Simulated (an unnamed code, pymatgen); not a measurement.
# Zn3Br: calculated diffraction lines

```cif
data_sample
_cell_length_a 3.79914
_cell_length_b 3.79914
_cell_length_c 11.60558
_cell_angle_alpha 90.0000
_cell_angle_beta 90.0000
_cell_angle_gamma 90.0000
_space_group_name_H-M_alt 'I4/mmm'
_space_group_IT_number 139
loop_
_space_group_symop_operation_xyz
  'x,y,z'
  '-x,-y,-z'
  '-y,x,z'
  'y,-x,-z'
  '-x,-y,z'
  'x,y,-z'
  'y,-x,z'
  '-y,x,-z'
  'x,-y,-z'
  '-x,y,z'
  '-y,-x,-z'
  'y,x,z'
  '-x,y,-z'
  'x,-y,z'
  'y,x,-z'
  '-y,-x,z'
  'x+1/2,y+1/2,z+1/2'
  '-x+1/2,-y+1/2,-z+1/2'
  '-y+1/2,x+1/2,z+1/2'
  'y+1/2,-x+1/2,-z+1/2'
  '-x+1/2,-y+1/2,z+1/2'
  'x+1/2,y+1/2,-z+1/2'
  'y+1/2,-x+1/2,z+1/2'
  '-y+1/2,x+1/2,-z+1/2'
  'x+1/2,-y+1/2,-z+1/2'
  '-x+1/2,y+1/2,z+1/2'
  '-y+1/2,-x+1/2,-z+1/2'
  'y+1/2,x+1/2,z+1/2'
  '-x+1/2,y+1/2,-z+1/2'
  'x+1/2,-y+1/2,z+1/2'
  'y+1/2,x+1/2,-z+1/2'
  '-y+1/2,-x+1/2,z+1/2'
loop_
_atom_site_label
_atom_site_type_symbol
_atom_site_fract_x
_atom_site_fract_y
_atom_site_fract_z
_atom_site_occupancy
  Br1 Br 0.000000 0.000000 0.000000 1
  Zn1 Zn 0.500000 0.500000 0.000000 1
  Zn2 Zn 0.500000 0.000000 0.250000 1
```

A made-up structure: cell and coordinates come from a r2SCAN relaxation of a made-up starting structure.

Q: Which lines appear with Co Kα (mean) X-rays, λ = 1.79026 Å between 10° and 80°, and how strong are they (lines of intensity 0.5 or more; isotropic B of 0.65 Å² (Br) and 0.79 Å² (Zn))?

```
2θ (°)   d (Å)      I  hkl
35.940  2.9014   42.1  004
43.084  2.4378  100.0  112
56.228  1.8996   21.9  200
68.560  1.5893   22.9  204
69.536  1.5697   21.9  116
76.200  1.4507    4.1  008
```

The strongest lines are 112 at 43.08°, 004 at 35.94° and 204 at 68.56°. Calculated with pymatgen: kinematic powder X-ray diffraction, neutral independent atoms without anomalous dispersion, Lorentz-polarisation factor of an unpolarised beam without monochromator.

Intensity goes as |F|² × multiplicity × Lorentz-polarisation factor, with F = Σ f exp(−B s²) × Σ exp 2πi(hx + ky + lz) over the elements, s = sin θ/λ (f in electrons):

| hkl | s (Å⁻¹) | Br: f·T × phase sum | Zn: f·T × phase sum | abs F | m | LP | I |
| --- | --- | --- | --- | --- | --- | --- | --- |
| 112 | 0.205 | 26.79 × (2.00) | 23.33 × (6.00) | 193.5 | 8 | 12.2 | 100.0 |
| 116 | 0.319 | 21.75 × (2.00) | 18.50 × (6.00) | 154.5 | 8 | 4.2 | 21.9 |
| 204 | 0.315 | 21.91 × (2.00) | 18.66 × (6.00) | 155.8 | 8 | 4.3 | 22.9 |

For 112, |F| is 100 % of what all atoms in phase would give; for 116 it is 100 %.

Measured cost of the runs behind these results (Zn3Br), all on 4 threads of AMD EPYC 7B13 (Zen 3), shared host:

| program | run | level | atoms | k-mesh | cutoff | wall time |
| --- | --- | --- | --- | --- | --- | --- |
| pymatgen | X-ray powder pattern | – | – | – | – | 1.5 s |
| unnamed code | cell relaxation | r2SCAN | 4 | 8×8×8 | 500 eV | 58 s |

[Logs are printed without paths, hosts, clocks, repeated set-up lines and the standing remarks that a program may print on its own settings, such as how far it seeks lower states.]

[A formula made up here can match a known compound.]
